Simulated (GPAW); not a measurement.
# VBr3 monolayer: work function by functional and basis, part 3 of 3

How far do functional and basis move the work function of VBr3 monolayer?

GPAW 26.7.0; GPAW, PAW setups; layer in a repeated cell with vacuum, relaxation of atoms and in-plane cell (the session's first sound run).

So far, upper work function (eV): step 3 (plane waves, PBE) 5.61; step 5 (self-consistent run: xc = "RPBE") 5.57; step 6 (OptPBE vdW: xc = "optPBE-vdW", GPAW, PAW setups, GPAW) 5.86; step 7 (self-consistent run: xc = "revPBE") 5.55; step 8 (self-consistent run: xc = "vdW-DF2", GPAW, PAW setups, GPAW) 6.01.

## Step 9: Real-space grid: mode = "fd"

Level of this step: GPAW, PAW setups; slab in vacuum (GPAW).

A real-space grid is a second complete basis, so it checks the plane-wave result.

run.py

```python
import json
import numpy as np
from ase import Atoms
from gpaw import GPAW

slab = Atoms(
    ['Br', 'Br', 'Br', 'V', 'V', 'Br', 'Br', 'Br'],
    positions=[
        [4.14024, 0.00000, 9.00000],
        [-2.07012, 3.58556, 9.00000],
        [1.23444, 2.13813, 9.00000],
        [0.00000, 3.81579, 10.46471],
        [3.30458, 1.90789, 10.46471],
        [2.46890, 0.00000, 11.92943],
        [-1.23444, 2.13813, 11.92943],
        [2.07012, 3.58556, 11.92943]],
    cell=[[6.60914, 0.0, 0.0], [-3.30457, 5.72368, 0.0], [0.0, 0.0, 20.9294]],
    pbc=[True, True, False],
    magmoms=[0.0, 0.0, 0.0, 1.0, 1.0, 0.0, 0.0, 0.0])

slab.calc = GPAW(mode='fd', h=0.18, xc='PBE', kpts={'size': (6, 6, 1), 'gamma': True},
                 occupations={'name': 'fermi-dirac', 'width': 0.05}, nbands='160%',
                 convergence={'density': 1e-05}, maxiter=200,
                 poissonsolver={'dipolelayer': 'xy'},
                 symmetry={'tolerance': 1e-3}, txt='slab.txt')
result = {}
energy = slab.get_potential_energy()
fermi = slab.calc.get_fermi_level()
v = slab.calc.get_electrostatic_potential().mean((0, 1)) - fermi
n = slab.calc.get_pseudo_density().mean((0, 1))
L = slab.cell[2, 2]
z = np.arange(len(v)) * L / len(v)
low, high = slab.positions[:, 2].min(), slab.positions[:, 2].max()
below, above = np.interp([low - 6.8, high + 6.8], z, v)
slopes = [np.interp(x, z, np.gradient(v, z)) for x in (low - 6.8, high + 6.8)]
eps = np.array([[slab.calc.get_eigenvalues(k, s) for k in range(len(slab.calc.get_ibz_k_points()))]
                for s in range(slab.calc.get_number_of_spins())]) - fermi
top, bottom = eps[eps < 0].max(), eps[eps > 0].min()
dipole = slab.get_dipole_moment()[2]
print(f'energy {energy:.4f} eV, Fermi level {fermi:.4f} eV, dipole {dipole:.5f} e A')
print(f'potential 6.8 A off the faces, from the Fermi level: lower {below:.4f} eV, upper {above:.4f} eV')
print(f'slope of the potential there: lower {slopes[0]:.5f}, upper {slopes[1]:.5f} eV/A')
print(f'nearest levels on the mesh: {top:.4f} and {bottom:.4f} eV')
print('magnetic moment', round(slab.get_magnetic_moment(), 3))
result.update(energy=energy, fermi=fermi, dipole=dipole, below=below, above=above, slopes=slopes, edges=[top, bottom],
              z=z.tolist(), v=v.tolist(), n=n.tolist(), positions=slab.positions.tolist(),
              forces=slab.get_forces(apply_constraint=False).tolist(), moments=slab.get_magnetic_moments().tolist())
json.dump(result, open('result.json', 'w'))
```

Launch:

```console
OMP_NUM_THREADS=1 OPENBLAS_NUM_THREADS=1 python run.py
```

Output:

```text
energy -34.0022 eV, Fermi level -5.6184 eV, dipole 0.00082 e A
potential 6.8 A off the faces, from the Fermi level: lower 5.6203 eV, upper 5.6164 eV
slope of the potential there: lower -0.00000, upper 0.00000 eV/A
nearest levels on the mesh: -0.0495 and 0.0119 eV
magnetic moment 4.0
```

It took 17 min on 1 thread of Arm Neoverse V1, shared host; peak memory 2.4 GiB.

Numbers from this step:

| Item | Value |
| --- | --- |
| dipole along the normal | 8.19e-4 e·Å |
| levels nearest the Fermi level on the mesh | -0.04953, 0.01188 eV from the Fermi level |
| upper work function | 5.616 eV |
| lower work function | 5.620 eV |
| site moments | -0.04521, -0.04521, -0.04521, 1.890, 1.890, -0.04521, -0.04521, -0.04521 μB |
| sum of the site moments | 3.509 μB |

The upper face's work function is 5.616 eV, against 5.614 eV in the first plane-wave PBE run at this geometry.

## Step 10: Atomic orbitals: mode = "lcao"

Atom-centred orbitals end a few angstrom from the surface, which tests how much the density's tail matters.

run.py, as its differences from that of step 9:

```diff
@@ -20,4 +20,4 @@
 
-slab.calc = GPAW(mode='fd', h=0.18, xc='PBE', kpts={'size': (6, 6, 1), 'gamma': True},
-                 occupations={'name': 'fermi-dirac', 'width': 0.05}, nbands='160%',
+slab.calc = GPAW(mode='lcao', basis='dzp', h=0.18, xc='PBE', kpts={'size': (6, 6, 1), 'gamma': True},
+                 occupations={'name': 'fermi-dirac', 'width': 0.05}, nbands='120%',
                  convergence={'density': 1e-05}, maxiter=200,
```

Output:

```text
energy -32.0963 eV, Fermi level -5.3850 eV, dipole 0.00082 e A
potential 6.8 A off the faces, from the Fermi level: lower 5.3869 eV, upper 5.3830 eV
slope of the potential there: lower -0.00000, upper -0.00000 eV/A
nearest levels on the mesh: -0.0560 and 0.0052 eV
magnetic moment 4.0
```

Elapsed: 91 s, on 1 thread; peak memory 0.65 GiB.

Numbers from this step:

- levels nearest the Fermi level on the mesh: -0.05605, 0.005209 eV from the Fermi level
- upper work function: 5.383 eV
- lower work function: 5.387 eV
- site moments: -0.04709, -0.04709, -0.04709, 1.908, 1.908, -0.04709, -0.04709, -0.04709 μB
- sum of the site moments: 3.533 μB

The upper face's work function is 5.383 eV, against 5.614 eV in the first plane-wave PBE run at this geometry.

## Step 11: Cost and result by level

Times are for 1 thread of Arm Neoverse V1, shared host. Results by setting:

```csv
no.,run,upper work function (eV),lower work function (eV),time,memory (GiB)
1,pw,5.614,5.618,5.7 min,0.63
2,LDA,5.715,5.719,5.1 min,0.59
3,RPBE,5.567,5.571,5.7 min,0.63
4,optPBE vdW,5.857,5.861,6.5 min,1.1
5,revPBE,5.551,5.555,5.8 min,0.63
6,vdW DF2,6.015,6.019,6.6 min,1.1
7,fd,5.616,5.620,17 min,2.4
8,lcao,5.383,5.387,91 s,0.65
```

## Step 12: Side by side

Results and costs are gathered.

This step: comparison of work functions, dipole and cost (GPAW 26.7.0).

Ladder, by row:

| step | code | work function, upper (eV) | work function, lower (eV) | dipole (e Å) | wall time (s) | peak memory (GiB) | threads |
| --- | --- | --- | --- | --- | --- | --- | --- |
| pw | GPAW | 5.614 | 5.618 | 7.25e-4 | 339.3 | 0.63 | 1 |
| LDA | GPAW | 5.715 | 5.719 | 7.24e-4 | 306 | 0.59 | 1 |
| RPBE | GPAW | 5.567 | 5.571 | 7.26e-4 | 344.7 | 0.63 | 1 |
| optPBE-vdW | GPAW | 5.857 | 5.861 | 7.25e-4 | 388 | 1.14 | 1 |
| revPBE | GPAW | 5.551 | 5.555 | 7.25e-4 | 345.5 | 0.63 | 1 |
| vdW-DF2 | GPAW | 6.015 | 6.019 | 7.26e-4 | 396.2 | 1.14 | 1 |
| fd | GPAW | 5.616 | 5.62 | 8.19e-4 | 1018 | 2.43 | 1 |
| lcao | GPAW | 5.383 | 5.387 | 8.19e-4 | 90.76 | 0.65 | 1 |

## Step 13: A changed run

One more run, with changed settings.

This step: GPAW, PAW setups; slab in vacuum (GPAW 26.7.0).

run.py, as its differences from that of step 10:

```diff
@@ -3,3 +3,4 @@
 from ase import Atoms
-from gpaw import GPAW
+from gpaw import GPAW, PW
+from gpaw.external import ConstantElectricField
 
@@ -17,9 +18,9 @@
     cell=[[6.60914, 0.0, 0.0], [-3.30457, 5.72368, 0.0], [0.0, 0.0, 20.9294]],
-    pbc=[True, True, False],
+    pbc=[True, True, True],
     magmoms=[0.0, 0.0, 0.0, 1.0, 1.0, 0.0, 0.0, 0.0])
 
-slab.calc = GPAW(mode='lcao', basis='dzp', h=0.18, xc='PBE', kpts={'size': (6, 6, 1), 'gamma': True},
-                 occupations={'name': 'fermi-dirac', 'width': 0.05}, nbands='120%',
-                 convergence={'density': 1e-05}, maxiter=200,
-                 poissonsolver={'dipolelayer': 'xy'},
+slab.calc = GPAW(mode=PW(400), xc='PBE', kpts={'size': (6, 6, 1), 'gamma': True},
+                 occupations={'name': 'fermi-dirac', 'width': 0.05}, nbands='160%',
+                 convergence={'density': 1e-05}, maxiter=50,
+                 external=ConstantElectricField(0.1, [0, 0, 1]),
                  symmetry={'tolerance': 1e-3}, txt='slab.txt')
```

Output:

```text
energy -33.9359 eV, Fermi level -3.2486 eV, dipole 0.12363 e A
potential 6.8 A off the faces, from the Fermi level: lower 5.6786 eV, upper 5.5542 eV
slope of the potential there: lower 0.02827, upper 0.02824 eV/A
nearest levels on the mesh: -0.0491 and 0.0113 eV
magnetic moment 4.0
```

It took 17 min on 1 thread; peak memory 1 GiB.

The run finished. A setting was moved off its sound value on purpose, so it serves as a test and not as the result.

The fault put into the input: a field without a dipole layer in a repeating cell (field = 0.1, dipole = false and pbc_z = true).

Side by side:

```csv
quantity,this run,sound run,difference
dipole along the normal (e·Å),0.12363,7.253e-4,0.123
sum of the site moments (μB),3.5055,3.5055,-1.5e-5
```

One result that differs is the dipole along the normal, 0.124 e·Å against 7.3e-4 e·Å.

## Step 14: Outcome

```
work function, both faces : 5.61 eV
dipole along the normal   : 7.3e-4 e Å
```

**Reading.** With plane waves and PBE the work function is 5.61 eV on the upper face and 5.62 eV on the lower. Over the sound runs of the table the upper face's work function spans 5.383 (lcao) to 6.015 eV (vdW-DF2). Atomic orbitals miss the plane-wave value by -0.23 eV, since they describe the tail of the density in the vacuum poorly. The small printed dipole stands for a step of -3.5 meV from the lower to the upper face, and the probes find -3.9 meV; values this small are near the numerical noise of both. One magnetic start was tried; another order may lie lower. The layer's cell and atoms come from the relaxation; spin-orbit coupling and temperature are left out.

[Logs are printed without paths, hosts, clocks, repeated set-up lines and the standing remarks that a program may print on its own settings, such as how far it seeks lower states.]

[Hosts, paths, dates, database ids (printed as entryN), source tags and the programs' standing remarks are cut or masked in the printed files.]
